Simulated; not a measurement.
**Random alloy of the monoclinic HfO2-TiO2 line, x = 0.0625 (96 atoms): from LDA to hybrid functionals**

What does exact exchange change in random alloy of the monoclinic HfO2-TiO2 line, x = 0.0625 (96 atoms)?

Program: an electronic-structure code. Level of theory: Kohn-Sham DFT, PBE, PAW (set soft_2), plane waves. Results are calculated unless marked as measured.

## Step 1: Set-up

The cell holds 96 atoms: 30 Hf, 64 O and 2 Ti. Its edges and angles: a = 10.248 Å, b = 10.347 Å, c = 10.606 Å, α = 90.0°, β = 99.6°, γ = 90.0°. It derives from HfO2 (monoclinic HfO2-TiO2) and TiO2, repeated 2×2×2. Monoclinic HfO2-TiO2: 96 atoms, 2 of 32 Hf sites given to Ti at random, cell and internal coordinates interpolated linearly between the end members (Vegard's rule); not relaxed, displaced by a Gaussian of 0.02 Å. Lattice constants are starting values near those of PBE.

Limits known from the start: The host structure and its lattice constant were typed by rule, without a check against the phase diagram. Sampling is at Γ alone, for a cell whose shortest periodic width is 10 Å. The levels lack spin–orbit coupling, which is large for the heavy elements here.

## Step 2: Plane-wave single point

The first run fixes the reference, at a cutoff of 420 eV.

File input.yaml:

```yaml
crystal:
  lattice:
    - [10.24762, 0.0, 0.0]
    - [0.0, 10.3473, 0.0]
    - [-1.76883, 0.0, 10.45795]
  atoms:
    - { symbol: Hf, position: [0.14075, 0.01867, 0.10299] }
    - { symbol: Hf, position: [0.3594, 0.27152, 0.1416] }
    - { symbol: Hf, position: [0.36576, 0.47868, 0.39661] }
    - { symbol: Hf, position: [0.13658, 0.23298, 0.35006] }
    - { symbol: O, position: [0.03675, 0.16526, 0.17567] }
    - { symbol: O, position: [0.46056, 0.41567, 0.07482] }
    - { symbol: O, position: [0.46272, 0.33513, 0.3244] }
    - { symbol: O, position: [0.0394, 0.08574, 0.42446] }
    - { symbol: O, position: [0.22622, 0.37768, 0.23976] }
    - { symbol: O, position: [0.27385, 0.12848, 0.01101] }
    - { symbol: O, position: [0.27392, 0.12023, 0.25869] }
    - { symbol: O, position: [0.22285, 0.3697, 0.48998] }
    - { symbol: Ti, position: [0.13612, 0.0203, 0.60717] }
    - { symbol: Hf, position: [0.36341, 0.26948, 0.6443] }
    - { symbol: Hf, position: [0.36081, 0.48342, 0.8961] }
    - { symbol: Hf, position: [0.1372, 0.23052, 0.85802] }
    - { symbol: O, position: [0.03733, 0.16719, 0.67407] }
    - { symbol: O, position: [0.4622, 0.41379, 0.57583] }
    - { symbol: O, position: [0.46287, 0.33513, 0.8281] }
    - { symbol: O, position: [0.03911, 0.08455, 0.92519] }
    - { symbol: O, position: [0.2232, 0.38142, 0.74098] }
    - { symbol: O, position: [0.27489, 0.12994, 0.50986] }
    - { symbol: O, position: [0.27843, 0.12394, 0.76418] }
    - { symbol: O, position: [0.22161, 0.36821, 0.98904] }
    - { symbol: Hf, position: [0.13817, 0.52154, 0.1046] }
    - { symbol: Hf, position: [0.35858, 0.76926, 0.14758] }
    - { symbol: Hf, position: [0.36263, 0.98162, 0.39557] }
    - { symbol: Hf, position: [0.13749, 0.73051, 0.35478] }
    - { symbol: O, position: [0.03717, 0.66623, 0.17222] }
    - { symbol: O, position: [0.46411, 0.91624, 0.07866] }
    - { symbol: O, position: [0.46522, 0.83436, 0.32578] }
    - { symbol: O, position: [0.03578, 0.58482, 0.42365] }
    - { symbol: O, position: [0.22362, 0.87908, 0.23881] }
    - { symbol: O, position: [0.27727, 0.62814, 0.01234] }
    - { symbol: O, position: [0.27593, 0.62215, 0.25791] }
    - { symbol: O, position: [0.22452, 0.87243, 0.48818] }
    - { symbol: Hf, position: [0.13678, 0.51991, 0.60137] }
    - { symbol: Hf, position: [0.36258, 0.77149, 0.64436] }
    - { symbol: Hf, position: [0.36292, 0.97761, 0.89593] }
    - { symbol: Hf, position: [0.13473, 0.73232, 0.85478] }
    - { symbol: O, position: [0.03737, 0.6645, 0.67594] }
    - { symbol: O, position: [0.46725, 0.91241, 0.57886] }
    - { symbol: O, position: [0.46578, 0.83465, 0.82421] }
    - { symbol: O, position: [0.03849, 0.58365, 0.92235] }
    - { symbol: O, position: [0.22236, 0.88006, 0.74152] }
    - { symbol: O, position: [0.27391, 0.63001, 0.50781] }
    - { symbol: O, position: [0.277, 0.62109, 0.75964] }
    - { symbol: O, position: [0.22455, 0.87268, 0.99144] }
    - { symbol: Hf, position: [0.63881, 0.02012, 0.10415] }
    - { symbol: Hf, position: [0.86368, 0.2703, 0.14731] }
    - { symbol: Hf, position: [0.86199, 0.47544, 0.39799] }
    - { symbol: Hf, position: [0.64199, 0.231, 0.35381] }
    - { symbol: O, position: [0.53674, 0.16577, 0.17353] }
    - { symbol: O, position: [0.96048, 0.415, 0.07459] }
    - { symbol: O, position: [0.96365, 0.33343, 0.32745] }
    - { symbol: O, position: [0.53673, 0.08591, 0.42391] }
    - { symbol: O, position: [0.72856, 0.37533, 0.23876] }
    - { symbol: O, position: [0.77718, 0.13389, 0.00952] }
    - { symbol: O, position: [0.77602, 0.12056, 0.26255] }
    - { symbol: O, position: [0.72383, 0.37231, 0.48939] }
    - { symbol: Hf, position: [0.63543, 0.02046, 0.60496] }
    - { symbol: Hf, position: [0.86457, 0.26964, 0.64482] }
    - { symbol: Hf, position: [0.86344, 0.48062, 0.89654] }
    - { symbol: Hf, position: [0.63773, 0.23239, 0.85471] }
    - { symbol: O, position: [0.54093, 0.16815, 0.67476] }
    - { symbol: O, position: [0.95996, 0.41716, 0.5773] }
    - { symbol: O, position: [0.96445, 0.33602, 0.82573] }
    - { symbol: O, position: [0.53925, 0.08291, 0.92724] }
    - { symbol: O, position: [0.72136, 0.3756, 0.73684] }
    - { symbol: O, position: [0.77441, 0.12684, 0.51374] }
    - { symbol: O, position: [0.77523, 0.1184, 0.76213] }
    - { symbol: O, position: [0.72364, 0.36861, 0.99167] }
    - { symbol: Hf, position: [0.63943, 0.51901, 0.10669] }
    - { symbol: Hf, position: [0.86267, 0.77298, 0.14696] }
    - { symbol: Hf, position: [0.86489, 0.98036, 0.39367] }
    - { symbol: Hf, position: [0.64246, 0.7291, 0.35362] }
    - { symbol: O, position: [0.53571, 0.66561, 0.17396] }
    - { symbol: O, position: [0.96399, 0.91728, 0.07993] }
    [... 12 atom lines left out ...]
    - { symbol: O, position: [0.96488, 0.83698, 0.82795] }
    - { symbol: O, position: [0.53844, 0.5823, 0.92184] }
    - { symbol: O, position: [0.7216, 0.88138, 0.73951] }
    - { symbol: O, position: [0.77809, 0.62749, 0.50916] }
    - { symbol: O, position: [0.77571, 0.62278, 0.76012] }
    - { symbol: O, position: [0.72497, 0.87103, 0.99034] }
kpoints:
  mp_grid: { grid: [1, 1, 1] }
hamiltonian:
  xc: pbe
scf:
  occupations: { method: fixed }
output:
  forces: true
  stress: true
  populations: true
  dos:
    method: { smearing: { sigma: 0.08 } }
    de: 0.1
    projected: { site_lists: { Hf: [Hf], O: [O], Ti: [Ti] } }
  eigenvalues: true
  write_density: true
  write_potential: true
  volumetric_format: npy
```

Run with:

```bash
> dft run input.yaml --threads 4 --pin off --max-ram 8192MiB --backend cpu --events-out ev --progress --plain --runs-dir out
```

Numbers of over 12 decimals in the logs are rounded to 6 here.

The program printed:

```text
Engine: dft, x86_64-unknown-linux-gnu
Pseudopotentials: kind: paw
Pseudopotential: Hf, paw, valence charge 26, recommended cutoff 420 eV (normal), Hf.paw
Pseudopotential: O, paw, valence charge 6, recommended cutoff 420 eV (normal), O.paw
Pseudopotential: Ti, paw, valence charge 12, recommended cutoff 420 eV (normal), Ti.paw
[... 5 lines on functional and potentials left out ...]
Crystal: 96 atoms, lattice volume = 1108.911 Å³
Basis set: ecut = 420 eV, 21705 PW (Γ), exchange–correlation on 144×144×144 points (8 copies of the dense FFT grid, shifted against one another)
Bands: 713, of which v1, the nominal top of the filled ones, is band 594 counted from 1 (593 counted from 0)
Symmetry: 1 space group operations
Space group: P1 (ITA 1), of the structure as read, at distance tolerance 1.0e-4 Å
k-points: 1
[... 7 lines on functional and potentials left out ...]
Initial density: superposition of atomic densities (neutral atoms: chi_scale 0, normalization atom), corrected by the library's trained network
Initial wavefunctions: pseudopotential atomic-orbital guess
Functional: x = pbe(κ = 0.804, μ = 0.219515), c = pbe(β = 0.066725)
SCF iter   1: F=—  HF=-513124.715194 eV  |F-HF|=—  |Δ(HF+E_count)|=         —  Δρ=5.05e-3  dr2=5.89e-1  ethr=1.77e-3  ⟨swp⟩=4.0  Hψ=1938  notcnv=0  defer=113
preconditioner: auto → Resta (q_TF=auto, 2.760 Å⁻¹)  ε∞=5.4  [insulator: Δε(μ)=2.596 eV  Ē_g=17.820 eV  n_scr=410 (ndim 8)  ℏωp=37.4 eV  f_vac=0.076  ε∞_Penn≈5.4]
SCF iter   2: F=—  HF=-513124.640270 eV  |F-HF|=—  |Δ(HF+E_count)|=   7.49e-2  Δρ=2.94e-3  dr2=9.36e-2  ethr=4.96e-5  ⟨swp⟩=3.0  Hψ=1392  notcnv=0  defer=117
SCF iter   3: F=—  HF=-513124.631646 eV  |F-HF|=—  |Δ(HF+E_count)|=   8.62e-3  Δρ=1.67e-3  dr2=3.92e-2  ethr=7.88e-6  ⟨swp⟩=3.0  Hψ=1169  notcnv=0  defer=117
SCF iter   4: F=—  HF=-513124.627665 eV  |F-HF|=—  |Δ(HF+E_count)|=   3.98e-3  Δρ=6.64e-4  dr2=6.38e-3  ethr=3.30e-6  ⟨swp⟩=2.0  Hψ=1164  notcnv=0  defer=117
SCF iter   5: F=—  HF=-513124.626906 eV  |F-HF|=—  |Δ(HF+E_count)|=   7.59e-4  Δρ=2.31e-4  dr2=5.85e-4  ethr=5.37e-7  ⟨swp⟩=2.0  Hψ=1166  notcnv=0  defer=117
SCF iter   6: F=—  HF=-513124.626839 eV  |F-HF|=—  |Δ(HF+E_count)|=   6.69e-5  Δρ=1.28e-4  dr2=1.63e-4  ethr=4.92e-8  ⟨swp⟩=2.0  Hψ=1162  notcnv=0  defer=113
SCF iter   7: F=—  HF=-513124.626856 eV  |F-HF|=—  |Δ(HF+E_count)|=   1.71e-5  Δρ=4.73e-5  dr2=2.49e-5  ethr=1.37e-8  ⟨swp⟩=2.0  Hψ=1162  notcnv=0  defer=113
SCF iter   8: F=—  HF=-513124.629572 eV  |F-HF|=—  |Δ(HF+E_count)|=   2.72e-3  Δρ=2.27e-5  dr2=6.08e-6  ethr=2.10e-9  ⟨swp⟩=2.0  Hψ=1277  notcnv=0  defer=113
SCF iter   9: F=—  HF=-513124.629575 eV  |F-HF|=—  |Δ(HF+E_count)|=   2.84e-6  Δρ=1.41e-5  dr2=2.50e-6  ethr=5.12e-10  ⟨swp⟩=2.0  Hψ=1179  notcnv=0  defer=113
SCF iter  10: F=—  HF=-513124.629575 eV  |F-HF|=—  |Δ(HF+E_count)|=   2.89e-7  Δρ=4.48e-6  dr2=2.47e-7  ethr=2.10e-10  ⟨swp⟩=2.0  Hψ=1164  notcnv=0  defer=113
SCF iter  11: F=-513124.629575 eV  HF=-513124.629575 eV  |F-HF|=5.18e-9  |Δ(HF+E_count)|=   1.20e-7  Δρ=2.03e-6  dr2=5.19e-8  ethr=8.42e-12  ⟨swp⟩=15.0  Hψ=6470  notcnv=0
SCF 1 converged in 11 iterations: F = -513124.629575 eV  dr2 = 5.19e-8
  greatest PAW one-centre occupation: 0.999 electrons in one spin orbital (limit 2), on the Ti atom at site 12 (counted from 0), in its partial waves of l = 0
SCF converged after 11 iterations
Free energy (F): -513124.629575 eV
Harris-Foulkes:  -513124.629575 eV  (|F-HF|=5.18e-9)
Internal energy: -513124.629575 eV  (E = F + TS)
E sigma→0 (E₀):  -513124.629575 eV
Fermi energy:    13.723973 eV
--- Per-component energies (eV) ---
  E_band       = -545.657507
  E_kinetic    = 24419.677312
  E_local      = -191265.320278  (includes V_loc(G=0)·N_el)
  E_nonlocal   = -34205.143427
  E_hartree    = 87331.205924
  E_xc         = -13929.355509
  E_vxc        = -14271.615046  (∫ρ·V_xc dr)
  E_paw        = -220032.389950  (= ΣΔE_a)
  E_vpaw       = 40114.199965  (= ΣTr[D̂ρ^β])
  E_aug_tail   = 0.159024  (compensation charges beyond the density's cutoff)
  E_ewald      = -165443.462670
  E_smearing   = -0.000000  (= −TS)
  E_closure    = -0.000000  (closes the sum)
  Σ components = -513124.629575   (vs F -513124.629575, Δ=0.00e0)
--- Forces (eV/Å), atoms counted from 1 ---
  atom   1  Hf    -0.19724557     0.48297736     0.62148965
  atom   2  Hf     0.47325203    -0.44002903     0.69402238
  atom   3  Hf    -0.90140632    -0.08007368    -0.48288120
  atom   4  Hf     0.77103859    -0.67635539     0.93469598
  atom   5  O     -0.35709120    -0.02873767    -0.52704963
  atom   6  O      0.70738471     0.39385135     0.32530055
  atom   7  O      0.75666062    -0.36018247     0.15311781
  atom   8  O     -0.49947104    -0.85893102     0.83795647
  atom   9  O     -0.47450862     0.38466395    -0.31905863
  atom  10  O      0.54375304    -0.07728723    -0.04230182
  atom  11  O      0.38294392     0.01613403     0.15025125
  atom  12  O      0.00474998     0.39708862    -0.09681610
  atom  13  Ti    -0.43865198     0.98509131    -0.48940853
  atom  14  Hf    -0.89120951    -0.25233478     0.71728781
[...]
atom  95  O      0.42754391     0.47819716    -0.25678100
  atom  96  O     -0.00009398     0.10460452    -0.11560707
  max |Σ_I F_I| component: 3.87e-5 eV/Å
--- Stress (GPa, compression-positive) ---
        3.790275       0.035179       0.789020
        0.035179       3.797036       0.149312
        0.789020       0.149312       4.309120
  P = ⅓ Tr σ = 3.9655 GPa (39.655 kbar)
--- Band table (eV) ---
  k-point 0: bands = ["-46.7572", "-46.7343", "-46.7153", "-46.6869", [... 697 levels ...], "21.8831", "21.9230", "21.9872", "22.0004", "22.0078", "22.0458", "22.0789", "22.1389", "22.1685", "22.1833", "22.2102", "22.2998"]
--- Löwdin populations: 96 sites ---
  site symbol       q [e]
     0     Hf     24.5814
     1     Hf     24.5769
     2     Hf     24.5811
[...]
95      O      6.6883
  spilling = 0.002527 (of n_electrons = 1188.000000)
```

The job ended after 34 s (4 threads of AMD EPYC 9R14 (Zen 4), shared host; peak memory 2.4 GiB; 1.8 min of CPU time).

Read from the output:

| Item | Value |
| --- | --- |
| free energy | -513124.6296 eV |
| free energy per atom | -5345.0482 eV/atom |
| SCF cycles | 11 |
| pressure | 3.965 GPa |
| r.m.s. force component | 0.4932 eV/Å |
| longest force | 2.157 eV/Å |
| Fermi energy | 13.72 eV |
| gap (highest filled to lowest empty level) | 2.129 eV |
| spilling of the projection | 0.002527 |

The r.m.s. force component of 0.49 eV/Å and the pressure of 4.0 GPa set the scale for the differences below.

(Part 1 of 3 ends here.)

[Logs are printed without paths, hosts, clocks, repeated set-up lines and the standing remarks that a program may print on its own settings, such as how far it seeks lower states.]

[Hosts, paths, dates, database ids (printed as entryN), source tags and the programs' standing remarks are cut or masked in the printed files.]
